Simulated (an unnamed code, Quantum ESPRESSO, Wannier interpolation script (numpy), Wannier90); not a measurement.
# Do two codes agree on the Hall response of 2H MoBr2 monolayer?, part 2 of 2

Aim: run one cell of 2H MoBr2 monolayer through two programs and see how far the Hall conductivities agree.

unnamed code, and Quantum ESPRESSO with Wannier90; PBE with U = 1 eV on Mo, plane waves, spinors with spin–orbit coupling; Wannier interpolation.

So far. Step 7 (Berry-phase sums): On the meshes from coarse to fine the spin Hall component z:xy at 100 K reads 0.274, 0.268 and 0.270 (hbar/e) e²/h. The last step changes it by under 1 %, so at the Fermi energy the sum has settled for this model. Step 8 (The state with spin–orbit coupling, Quantum ESPRESSO): The run ends ferromagnetic, in the typed pattern.

**12. Berry-phase sums**

The same sums are made on Wannier90's model.

A script takes Wannier90's subspace and gauge as they are, with no iterations of its own, and reads the exact spin matrices. Pairs of states closer than 0.02 eV are damped in the spin and orbital sums (the key broadening serves the optics alone). Meshes are rounded to multiples of the Wannier mesh, and the results are averaged over the point group, which imposes its zeros and equalities. The cell holds 16.6 Å along the normal, vacuum included. Logs give S/cm of that cell; tables and results give the sheet's conductance, and components with a current or field along the normal have no meaning. The axis is that of the majority spin, which the programs print as a positive magnetization.

berry.in reads:

```
seed = w
model = wannier90
reduce_mesh = true
fermi_energy = 1.43416
temperature = 100
threads = 4
electrons = 20
moments = 0.000 0.000 1.567  -0.000 -0.000 0.038  0.000 0.000 0.038
meshes = 55 55 1  115 115 1  170 170 1
outer_window = -16.17 20.23
frozen_window = -16.17 3.39
broadening = 0.05
plane = -0.5 -0.5 -0.0  1 0 0  0 1 0
plane_points = 61
node_window = 0.2
node_mesh = 14
```

Run with:

```
> python berry.py berry.in
```

Wall time 6.7 s (4 threads of Arm Neoverse V2, shared host); peak memory 0.19 GiB.

The model follows the run's bands within 1.5 eV of the Fermi energy to 18 meV r.m.s. and 91 meV at worst, inside the 50 and 400 meV that were set as limits.

On the meshes from coarse to fine the Hall conductance at 100 K reads -0.608, -0.604 and -0.605 e²/h. The last step changes it by under 1 %, so at the Fermi energy the sum has settled for this model.

On the meshes from coarse to fine the spin Hall component z:xy at 100 K reads 0.274, 0.272 and 0.273 (hbar/e) e²/h. The last step changes it by under 1 %, so at the Fermi energy the sum has settled for this model.

**13. Side by side**

Potentials: norm-conserving in the unnamed code, norm-conserving in Quantum ESPRESSO (the same PseudoDojo files). Cutoffs 870 and 925.2 eV, self-consistent meshes 7×7×1 and 9×9×1, smearing 0.05 and 0.05 eV. U acts on each program's own orbitals.

```
                                              quantity  unnamed  Quantum ESPRESSO
                          Hall conductivity, xy (e²/h)   -0.613            -0.605
                        Nernst conductivity, xy (nA/K)    0.337             0.401
                spin Hall conductivity ((hbar/e) e²/h)     0.27             0.273
miss along the path near the Fermi energy, r.m.s. (eV)  0.01587            0.0185
```

The runs together. Table of anomalous Hall conductivity by shift of the Fermi energy, zero at the neutral filling:

```
shift of the Fermi energy (eV)  unnamed (e²/h)  Quantum ESPRESSO (e²/h)
                         -1.50         -0.003                        0
                         -1.35         -0.003                        0
                         -1.20         -0.003                        0
                         -1.05         -0.025                   -0.014
                         -0.95         -0.031                   -0.029
                         -0.80         -0.039                   -0.041
                         -0.65         -0.977                    -1.19
                         -0.50          -1.15                    -1.08
                         -0.35         -0.589                   -0.472
                         -0.20         -0.167                   -0.181
                         -0.05         -0.381                   -0.322
                          0.00         -0.613                   -0.604
                          0.05          -0.75                   -0.752
                          0.20         -0.606                   -0.594
                          0.35         -0.346                    -0.33
                          0.50         -0.309                    -0.29
                          0.65         -0.377                    -0.35
                          0.80          -1.38                    -1.07
                          0.95          -1.92                    -1.95
                          1.05          0.714                    0.305
                          1.20          0.515                    0.603
                          1.35          0.096                    0.097
                          1.50          0.007                    0.042
```

**14. By hand**

The log gives -141.5 S/cm for a cell 16.55 Å high. A sheet's conductance is that value times the height: -141.5 S/cm × 16.55×10⁻⁸ cm = -2.342×10⁻⁵ S. One quantum is e²/h = 3.874×10⁻⁵ S, so the sheet carries -0.605 e²/h, whatever the vacuum.

**15. Results**

| Item | Value |
| --- | --- |
| Hall conductivity, xy, the unnamed code | -0.613 e²/h |
| Hall conductivity, xy, Quantum ESPRESSO | -0.605 e²/h |
| spin Hall conductivity, the unnamed code | 0.27 (hbar/e) e²/h |
| spin Hall conductivity, Quantum ESPRESSO | 0.273 (hbar/e) e²/h |
| direct gap above the lowest 28 bands | open |
| Chern numbers of the planes | 0 |

What this shows: The Hall conductivities, -0.613 and -0.605, differ by 1.3 % of the larger. All planes carry Chern number 0, so the filled bands give no quantised Hall current. But these bands overlap the next ones in energy by 0.32 eV, so the system conducts: the index belongs to the lowest 28 bands, and no quantised response follows. The spin Hall conductivities, 0.27 and 0.273, differ by 1.1 % of the larger. A shift of the Fermi energy by ±0.1 eV moves the largest component of the unnamed-code model between -0.832 and -0.14 e²/h, so doping, disorder or another functional can change it much. Leaving out the off-diagonal position elements (the tight-binding limit) moves the Hall vector by 3.2 %. Over the scan the two curves (xy) lie furthest apart at a shift of 1.05 eV (0.714 against 0.305), which is 21 % of the larger curve's peak. Both models are summed by one script on like meshes, so this tests the states and the Wannier functions, not the sum. The spin operators differ too: projected for the unnamed code, exact for Quantum ESPRESSO. The self-consistent runs give net moments of 2.00 and 2.00 μB a cell. In the results only the spin Hall component with the spin along the moments is given; where spin–orbit splittings are small, it also hangs on the damping of close pairs (0.02 eV here). Only the intrinsic part is computed; wherever there are carriers, scattering adds side-jump and skew parts of either sign. The typed magnetic state was kept; it was not shown to be the lowest, and a real sample may order otherwise.

[Logs and program files are shortened in this print: banners, set-up blocks, solver, clock and traceback lines can be left out without a mark of their own.]

[Logs are printed without paths, hosts, clocks, repeated set-up lines and the standing remarks that a program may print on its own settings, such as how far it seeks lower states.]

[Hosts, paths, dates, database ids (printed as entryN), source tags and the programs' standing remarks are cut or masked in the printed files.]

[Where a cell is said to come from a database of computed structures, the database is the Materials Project.]

[Lattice constants of own cells that a recipe calls measured were typed without a cited source.]

[This study's Quantum ESPRESSO runs used version 7.5.]
